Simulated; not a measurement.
# Pd(100) / 1 layer LiH / Pd(100) under bias, part 2 of 2

How much leaks through the barrier in Pd(100) / 1 layer LiH / Pd(100)?

unnamed code; plane-wave DFT, PBE+D3(BJ), PAW files; relaxation of a short slab with its lowest layers held; PAW set soft_1 (the session's first sound run).

So far. Step 2 (Relaxation of a short slab): The largest force component on a free atom ends at 0.0067 eV/Å, under the tolerance of 0.03, after 4 steps.

## 3. Current against voltage

Bulk layers are now laid under and over the relaxed middle, so that the leads repeat exactly. The density is solved on a 7×7 mesh with one point along the slab's normal, since vacuum closes the cell; the transmission takes a finer 20×20 mesh, because tunnelling weighs small parts of the zone. The current is taken at 300 K, and the energy step of 0.036 eV resolves that Fermi function; the density is filled with the wider smearing of 0.1 eV, which the coarser mesh needs. The outer part of each lead acts as a reservoir.

This step: plane-wave DFT, PBE, PAW files; density and current solved under bias between two reservoirs (Landauer), middle relaxed in a short slab, bulk layers laid on; PAW set soft_1.

System of this step: Pd(100) / 1 layer LiH / Pd(100). The cell holds 27 atoms: 25 Pd, 1 H and 1 Li. Its edges and angles: a = 2.751 Å, b = 2.751 Å, c = 62.341 Å, α = 90.0°, β = 90.0°, γ = 90.0°. It derives from LiH and Pd. Regions: left lead, 13 atoms (13 Pd); barrier, 2 atoms (1 H and 1 Li); right lead, 12 atoms (12 Pd). Vacuum lies along c.

File input.yaml:

```yaml
crystal:
  lattice:
    - [2.7505039575, 0.0, 0.0]
    - [0.0, 2.7505039575, 0.0]
    - [0.0, 0.0, 62.3409974842]
  atoms:
    - { symbol: Pd, position: [0.0, 0.0, 0.1122856592] }
    - { symbol: Pd, position: [0.5, 0.5, 0.1434834276] }
    - { symbol: Pd, position: [0.0, 0.0, 0.174681196] }
    - { symbol: Pd, position: [0.5, 0.5, 0.2058789644] }
    - { symbol: Pd, position: [0.0, 0.0, 0.2370767328] }
    - { symbol: Pd, position: [0.5, 0.5, 0.2682745011] }
    - { symbol: Pd, position: [0.0, 0.0, 0.2994722695] }
    - { symbol: Pd, position: [0.5, 0.5, 0.3306700379] }
    - { symbol: Pd, position: [0.0, 0.0, 0.3618678063] }
    - { symbol: Pd, position: [0.5, 0.5, 0.3930655746] }
    - { symbol: Pd, position: [0.0, 0.0, 0.424263343] }
    - { symbol: Pd, position: [0.5, 0.5, 0.4557241361] }
    - { symbol: Pd, position: [0.0, 0.0, 0.487759556] }
    - { symbol: H, position: [0.0, 0.0, 0.5157206871] }
    - { symbol: Li, position: [0.5, 0.5, 0.5157227911] }
    - { symbol: Pd, position: [0.0, 0.0, 0.5436828345] }
    - { symbol: Pd, position: [0.5, 0.5, 0.575736657] }
    - { symbol: Pd, position: [0.0, 0.0, 0.6069344254] }
    - { symbol: Pd, position: [0.5, 0.5, 0.6381321937] }
    - { symbol: Pd, position: [0.0, 0.0, 0.6693299621] }
    - { symbol: Pd, position: [0.5, 0.5, 0.7005277305] }
    - { symbol: Pd, position: [0.0, 0.0, 0.7317254989] }
    - { symbol: Pd, position: [0.5, 0.5, 0.7629232672] }
    - { symbol: Pd, position: [0.0, 0.0, 0.7941210356] }
    - { symbol: Pd, position: [0.5, 0.5, 0.825318804] }
    - { symbol: Pd, position: [0.0, 0.0, 0.8565165724] }
    - { symbol: Pd, position: [0.5, 0.5, 0.8877143408] }
kpoints:
  mp_grid: { grid: [7, 7, 1] }
hamiltonian:
  xc: pbe
  pseudopotentials: { kind: paw, paw: { folder: soft_1 } }
scf:
  occupations: { method: fermi_dirac, width: 0.1 }
  max_iter: 80
output:
  current_voltage:
    leads: [[4, 6], [21, 23]]
    bias: [0.25, 0.5, 1.0]
    kmesh: [20, 20]
    de: 0.036
    electrode_ends: [12, 15]
  write_potential: true
  write_density: true
  volumetric_format: npy
  elf: true
```

The run is started by

```console
$ dft run input.yaml --threads 4 --pin off --max-ram 15360MiB --backend cpu --events-out ev --progress --plain --runs-dir out
```

Numbers of over 12 decimals in the logs are rounded to 6 here.

The log of the run:

```text
[...]
Crystal: 27 atoms, lattice volume = 471.627 Å³
Basis set: ecut = 420 eV, 9429 PW (Γ)
Bands: 273, of which v1, the nominal top of the filled ones, is band 227 counted from 1 (226 counted from 0)
Symmetry: 8 space group operations
[...]
k-points: 10 of 49
[...]
SCF iter   1: F=—  HF=-174572.529250 eV  |F-HF|=—  |Δ(HF+E_count)|=         —  Δρ=1.47e-1  dr2=3.80e2  ethr=3.10e-3  ⟨swp⟩=6.0  Hψ=10213  notcnv=0  defer=79
[...]
SCF iter  13: F=-174543.703817 eV  HF=-174543.703817 eV  |F-HF|=6.59e-8  |Δ(HF+E_count)|=   3.32e-9  Δρ=2.14e-6  dr2=7.02e-8  ethr=2.20e-11  ⟨swp⟩=13.4  Hψ=11262  notcnv=0
SCF 1 converged in 13 iterations: F = -174543.703817 eV  dr2 = 7.02e-8
[...]
bias +0 V, iteration  1: dr2 3.74e-1 eV, mean Fermi level 14.5176 eV
bias +0 V, iteration  2: dr2 1.93e-2 eV, mean Fermi level 14.5142 eV
bias +0 V, iteration  3: dr2 7.00e-3 eV, mean Fermi level 14.5196 eV
bias +0 V, iteration  4: dr2 8.32e-4 eV, mean Fermi level 14.5163 eV
bias +0 V, iteration  5: dr2 1.62e-4 eV, mean Fermi level 14.5175 eV
bias +0 V, iteration  6: dr2 1.66e-5 eV, mean Fermi level 14.5176 eV
bias +0 V, iteration  7: dr2 3.83e-6 eV, mean Fermi level 14.5175 eV
bias +0 V, iteration  8: dr2 8.05e-7 eV, mean Fermi level 14.5174 eV
bias +0 V, iteration  9: dr2 2.59e-7 eV, mean Fermi level 14.5175 eV
bias +0 V, iteration 10: dr2 3.06e-8 eV, mean Fermi level 14.5175 eV
bias +0.25 V, iteration  1: dr2 6.10e2 eV, mean Fermi level 14.5301 eV
bias +0.25 V, iteration  2: dr2 1.04e2 eV, mean Fermi level 14.5146 eV
bias +0.25 V, iteration  3: dr2 2.33e-1 eV, mean Fermi level 14.5158 eV
bias +0.25 V, iteration  4: dr2 7.27e-3 eV, mean Fermi level 14.5137 eV
bias +0.25 V, iteration  5: dr2 1.46e-3 eV, mean Fermi level 14.5141 eV
bias +0.25 V, iteration  6: dr2 1.96e-4 eV, mean Fermi level 14.5139 eV
bias +0.25 V, iteration  7: dr2 3.34e-4 eV, mean Fermi level 14.5139 eV
bias +0.25 V, iteration  8: dr2 1.08e-5 eV, mean Fermi level 14.5140 eV
bias +0.25 V, iteration  9: dr2 9.55e-6 eV, mean Fermi level 14.5140 eV
bias +0.25 V, iteration 10: dr2 3.29e-6 eV, mean Fermi level 14.5140 eV
bias +0.25 V, iteration 11: dr2 4.31e-7 eV, mean Fermi level 14.5140 eV
bias +0.25 V, iteration 12: dr2 5.53e-8 eV, mean Fermi level 14.5140 eV
bias +0.5 V, iteration  1: dr2 1.69e-2 eV, mean Fermi level 14.5118 eV
bias +0.5 V, iteration  2: dr2 2.38e-2 eV, mean Fermi level 14.5094 eV
bias +0.5 V, iteration  3: dr2 2.84e-3 eV, mean Fermi level 14.5102 eV
bias +0.5 V, iteration  4: dr2 9.95e-4 eV, mean Fermi level 14.5104 eV
bias +0.5 V, iteration  5: dr2 2.92e-4 eV, mean Fermi level 14.5105 eV
bias +0.5 V, iteration  6: dr2 9.43e-6 eV, mean Fermi level 14.5105 eV
bias +0.5 V, iteration  7: dr2 1.67e-6 eV, mean Fermi level 14.5105 eV
bias +0.5 V, iteration  8: dr2 1.51e-6 eV, mean Fermi level 14.5105 eV
bias +0.5 V, iteration  9: dr2 2.56e-7 eV, mean Fermi level 14.5105 eV
bias +0.5 V, iteration 10: dr2 6.74e-8 eV, mean Fermi level 14.5105 eV
bias +1 V, iteration  1: dr2 7.77e-1 eV, mean Fermi level 14.5112 eV
bias +1 V, iteration  2: dr2 1.48e0 eV, mean Fermi level 14.5026 eV
bias +1 V, iteration  3: dr2 2.69e0 eV, mean Fermi level 14.5064 eV
bias +1 V, iteration  4: dr2 2.82e-1 eV, mean Fermi level 14.5058 eV
bias +1 V, iteration  5: dr2 1.01e-1 eV, mean Fermi level 14.5049 eV
bias +1 V, iteration  6: dr2 1.03e-2 eV, mean Fermi level 14.5047 eV
bias +1 V, iteration  7: dr2 3.39e-3 eV, mean Fermi level 14.5048 eV
bias +1 V, iteration  8: dr2 1.02e-2 eV, mean Fermi level 14.5061 eV
bias +1 V, iteration  9: dr2 9.96e-4 eV, mean Fermi level 14.5057 eV
bias +1 V, iteration 10: dr2 1.73e-4 eV, mean Fermi level 14.5052 eV
bias +1 V, iteration 11: dr2 1.96e-4 eV, mean Fermi level 14.5051 eV
bias +1 V, iteration 12: dr2 3.83e-5 eV, mean Fermi level 14.5051 eV
bias +1 V, iteration 13: dr2 2.38e-5 eV, mean Fermi level 14.5051 eV
bias +1 V, iteration 14: dr2 3.27e-5 eV, mean Fermi level 14.5051 eV
bias +1 V, iteration 15: dr2 7.26e-6 eV, mean Fermi level 14.5051 eV
bias +1 V, iteration 16: dr2 1.33e-6 eV, mean Fermi level 14.5051 eV
bias +1 V, iteration 17: dr2 8.76e-7 eV, mean Fermi level 14.5051 eV
bias +1 V, iteration 18: dr2 2.80e-6 eV, mean Fermi level 14.5051 eV
bias +1 V, iteration 19: dr2 2.85e-7 eV, mean Fermi level 14.5051 eV
bias +1 V, iteration 20: dr2 1.33e-7 eV, mean Fermi level 14.5051 eV
bias +1 V, iteration 21: dr2 7.26e-8 eV, mean Fermi level 14.5051 eV
transmission: 278 of 2772 steps passed
transmission: 558 of 2772 steps passed
[...]
transmission: 2772 of 2772 steps passed
WARN: The output density's exchange-correlation potential varies sharply where the density is thin. Do not read a vacuum level from v_tot or v_xc, or from such a field of the output density. On a cell that repeats whose density bears no net charge and no dipole along the vacuum's axis use v_es (v_loc + v_h of the components); under efield.dipole_correction with no amplitude use v_es + v_field, which holds any externa [...]
SCF converged after 13 iterations
Free energy (F): -174543.703817 eV
[...]
Internal energy: -174542.200611 eV  (E = F + TS)
E sigma→0 (E₀):  -174542.952214 eV
Entropy (-TS):   -1.503205 eV (-55.674 meV/atom)
Fermi energy:    14.512147 eV
[...]
--- Band table (eV; the first three rows and the last of 10) ---
  k-point 0: bands = [... 223 lower, 14.1130, 14.2017, 14.2332, 14.3042, 14.3042, 14.3178, 14.3334, 14.3635, ... 42 higher]
  k-point 1: bands = [... 223 lower, 13.9814, 13.9871, 14.0245, 14.0433, 14.1099, 14.1829, 14.2245, 14.2754, ... 42 higher]
  k-point 2: bands = [... 223 lower, 14.0804, 14.1301, 14.1808, 14.2598, 14.2671, 14.2856, 14.3359, 14.4011, ... 42 higher]
  k-point 9: bands = [... 223 lower, 14.7036, 14.8602, 14.8605, 15.7174, 16.9159, 16.9519, 17.3847, 17.5158, ... 42 higher]
--- Current–voltage curve ---
  leads      : [4, 6] from 7.00 to 26.45 and [21, 23] from 35.89 to 55.34 Å, reservoirs outside 19.38 and 42.96
  electrodes : end at 30.41 and 33.89 Å
  density    : 307 bands, filled at a thermal energy of 1.000e-1 eV; current at 300 K
  bias (V)   current (A)   every other point   every other energy   edges, levels   drop (V)   electrons moved   misfit (meV)   iterations
        +0      0.0000e0            0.0000e0             0.0000e0        0.0000e0     +0.000            0.00e0           44.2   10
     +0.25     1.0297e-5           1.0006e-5            1.0313e-5       8.9613e-8     +0.214           1.98e-3           41.8   12
      +0.5     2.0376e-5           1.9655e-5            2.0365e-5       8.8451e-8     +0.429           3.97e-3           49.3   10
        +1     3.9359e-5           3.8528e-5            3.9357e-5       5.0651e-7     +0.846           7.86e-3           78.7   21
  At 0 V the conductance is 4.2536e-5 S, 5.6226e14 S/m².
```

Wall time 28 min (4 threads of Arm Neoverse V1, shared host); peak memory 3.8 GiB.

This step gave:

| Item | Value |
| --- | --- |
| free energy | -174543.7038 eV |
| energy at zero smearing | -174542.9522 eV |
| Fermi energy | 14.51 eV |
| conductance at 0 V | 5.62e14 S/m² |
| conductance at 0 V per cell | 0.5490 G₀ |
| current at 0.25 V | 1.03e-5 A |
| voltage drop at 0.25 V | 0.2143 V |
| current at 0.5 V | 2.04e-5 A |
| voltage drop at 0.5 V | 0.4293 V |
| current at 1 V | 3.94e-5 A |
| voltage drop at 1 V | 0.8458 V |
| cell area | 7.565 Å² |
| I/V at the lowest positive bias, per cell | 0.5316 G₀ |

Cell area 7.565 Å². Table of current through one cell, I by bias:

```
bias (V)  current through one cell, I (μA)
   0.000                                 0
   0.250                              10.3
   0.500                              20.4
   1.000                              39.4
```

Curves for up to five of the biases; the window between the two Fermi levels is ±V/2. Table of transmission per spin, zone mean by energy, zero at the mean Fermi level; read off at these points:

```
energy (eV)    0 V  0.25 V  0.5 V    1 V
     -0.792      -       -      -  0.563
     -0.720      -       -      -  0.559
     -0.648      -       -      -  0.549
     -0.612      -       -      -  0.535
     -0.540      -       -  0.630  0.485
     -0.468      -       -  0.627  0.447
     -0.396      -   0.693  0.645  0.374
     -0.360      -   0.684  0.644  0.392
     -0.288  0.720   0.675  0.599  0.402
     -0.216  0.632   0.541  0.568  0.489
     -0.144  0.593   0.519  0.549  0.544
     -0.108  0.564   0.522  0.505  0.533
     -0.072  0.586   0.554  0.503  0.569
     -0.036  0.554   0.548  0.493  0.574
      0.000  0.546   0.542  0.507  0.544
      0.036  0.538   0.529  0.536  0.547
      0.108  0.542   0.521  0.529  0.531
      0.144  0.527   0.522  0.523  0.528
      0.216  0.535   0.533  0.519  0.575
      0.288  0.535   0.534  0.525  0.568
      0.360      -   0.534  0.529  0.531
      0.396      -   0.534  0.531  0.528
      0.468      -       -  0.522  0.523
      0.540      -       -  0.530  0.530
      0.612      -       -      -  0.529
      0.648      -       -      -  0.508
      0.720      -       -      -  0.523
      0.792      -       -      -  0.528
```

The open channels of the leads at 0 V, zone mean by energy, zero at the Fermi level:

```
energy (eV)  channels left  channels right
     -0.288           2.31            2.31
     -0.252           2.26            2.28
     -0.216           2.38            2.38
     -0.180           2.47            2.47
     -0.144           2.38            2.42
     -0.108           2.11            2.11
     -0.072           1.88            1.88
     -0.036           1.63            1.63
      0.000           1.37            1.39
      0.036           1.25            1.23
      0.072           1.13            1.13
      0.108           1.08            1.08
      0.144          0.912           0.912
      0.180          0.902           0.902
      0.216          0.912           0.912
      0.252          0.723           0.723
      0.288          0.623           0.623
```

The Hartree potential energy less that at 0 V, planar mean by z:

```
z (Å)  0.25 V (eV)  0.5 V (eV)  1 V (eV)
    0     -0.00233    -0.00518  -0.00607
    2       0.0429      0.0849     0.173
    4       0.0878       0.174     0.351
    6        0.121       0.240     0.483
    8        0.121       0.241     0.485
   10        0.119       0.238     0.479
   12        0.114       0.228     0.463
   14        0.109       0.217     0.441
   16        0.104       0.208     0.418
   18       0.0998       0.199     0.392
   20        0.103       0.205     0.399
   22        0.103       0.206     0.398
   24        0.107       0.212     0.401
   26        0.103       0.203     0.382
   28       0.0927       0.181     0.346
   30       0.0665       0.137     0.288
   32       0.0105      0.0333     0.111
   34      -0.0753      -0.146    -0.257
   36       -0.103      -0.206    -0.408
   38       -0.111      -0.224    -0.455
   40       -0.117      -0.235    -0.472
   42       -0.112      -0.226    -0.450
   44       -0.114      -0.229    -0.458
   46       -0.115      -0.231    -0.465
   48       -0.119      -0.237    -0.476
   50       -0.123      -0.245    -0.490
   52       -0.126      -0.251    -0.501
   54       -0.129      -0.256    -0.510
   56       -0.128      -0.256    -0.510
   58      -0.0999      -0.199    -0.393
   60      -0.0554      -0.111    -0.216
   62      -0.0100     -0.0205   -0.0366
```

ELF in the ca plane at fractional y = 0.000, with atoms of Pd and H within 0.2 Å of it. It is the smooth field of the valence electrons, not physical close to the nuclei.

Ten even steps from '0' (0.14) to '9' (0.98), each cell a mean:
```
00002311320000013112259832212200000132123100
00001233210000012333136522323200000023331000
00000111100000001111112211111000000001210000
00000000000000000001100001100000000000000000
00000011000000000111110011110000000000100000
00000122200000002222125411222100000012321000
00001322320000013223248722323200000122232000
00002311320000012112259832201200000131023100
```
Columns run along c (16.0 Å, from fractional 0.39 to 0.64 of the cell), rows up along a (2.8 Å). Atoms in or near the plane, at fractional coordinates: Pd at (0.42, 0.00), Pd at (0.49, 0.00), H at (0.52, 0.00), Pd at (0.54, 0.00), Pd at (0.61, 0.00).

Electrostatic potential energy in the ca plane at fractional y = 0.000, with atoms of Pd and H within 0.2 Å of it. With pseudopotentials it is smooth inside the atoms' cores, unlike the true potential.

Ten even steps from '0' (-53 eV) to '9' (18 eV), each cell a mean:
```
58999984102699999841026866862014899999620148
79999996435899999964358999985346999999853479
99999999878999999987789999998779999999987899
99999999999999999999999999999999999999999999
99999999989999999998899999999899999999998999
89999998556899999975569999986557999999865689
69999985213799999852137988973125899999631259
48999983001699999730016855861003799999510048
```
Columns run along c (16.0 Å, from fractional 0.37 to 0.63 of the cell; values clipped at the 3rd and 97th percentile), rows up along a (2.8 Å). Atoms in or near the plane, at fractional coordinates: Pd at (0.42, 0.00), Pd at (0.49, 0.00), H at (0.52, 0.00), Pd at (0.54, 0.00), Pd at (0.61, 0.00).

Valence density in the ca plane at fractional y = 0.000, with atoms of Pd and H within 0.2 Å of it. It is the smooth field of the valence electrons, not physical close to the nuclei.

Ten even steps from '0' (0 e/Å³) to '9' (16 e/Å³), each cell a mean:
```
00000277300000003773000001585100000015851000
00000122100000001221000000132000000002310000
00000000000000000000000000000000000000000000
00000000000000000000000000000000000000000000
00000000000000000000000000000000000000000000
00000011000000000110000000111000000001100000
00000255200000002552000001364100000014630000
00000389400000004984000001697200000027961000
```
Columns run along c (16.0 Å, from fractional 0.39 to 0.64 of the cell), rows up along a (2.8 Å). Atoms in or near the plane, at fractional coordinates: Pd at (0.42, 0.00), Pd at (0.49, 0.00), H at (0.52, 0.00), Pd at (0.54, 0.00), Pd at (0.61, 0.00).

The biased cycles converged, and the potential of a lead differs from one period to the next by at most 79 meV, more than the few hundredths of an eV wanted.

By hand: at 1 V the transmission averages 0.508 per spin between −V/2 and V/2, so I ≈ G0 T V = 7.748×10⁻⁵ S × 0.508 × 1 V = 3.9e-5 A, against 3.9e-5 A from the program's sum.

## 4. Differences of the sweep

This step: plane-wave DFT, PBE, PAW files; density and current solved under bias between two reservoirs (Landauer), differences of the sweep; PAW set soft_1.

Table of dI/dV by differences by bias:

```
bias (V)  dI/dV by differences (G0 a cell)
   0.125                             0.532
   0.375                             0.520
   0.750                             0.490
```

## 5. What came out

| Quantity | Value |
| --- | --- |
| conductance at 0 V | 5.6e14 S/m² |
| current density at 0.25 V | 1.36e14 A/m² |
| current density at 0.5 V | 2.69e14 A/m² |
| current density at 1 V | 5.20e14 A/m² |
| voltage drop at 1 V | 0.846 V |

**Reading.** The junction passes 5.2e14 A/m² at 1 V and has a conductance of 5.6e14 S/m² at 0 V. With 0.55 G0 per surface cell the junction passes 40 % of the leads' 1.4 channels, far from deep tunnelling. 84.6 % of the bias falls between the cuts in the two leads at 1 V, the rest at the reservoirs. I/V changes by a factor of 0.96 from 0.25 to 1 V: the curve is close to ohmic. The leads' potential fails to repeat by up to 79 meV, more than the few hundredths of an eV wanted. On every other k-point the current differs by up to 3.5 % (at 0.5 V), a sign, though no proof, that the mesh serves. So thin a layer is no tunnel barrier yet. The LiH is strained by -4.7 % in plane.

[Logs are printed without paths, hosts, clocks, repeated set-up lines and the standing remarks that a program may print on its own settings, such as how far it seeks lower states.]

[Hosts, paths, dates, database ids (printed as entryN), source tags and the programs' standing remarks are cut or masked in the printed files.]
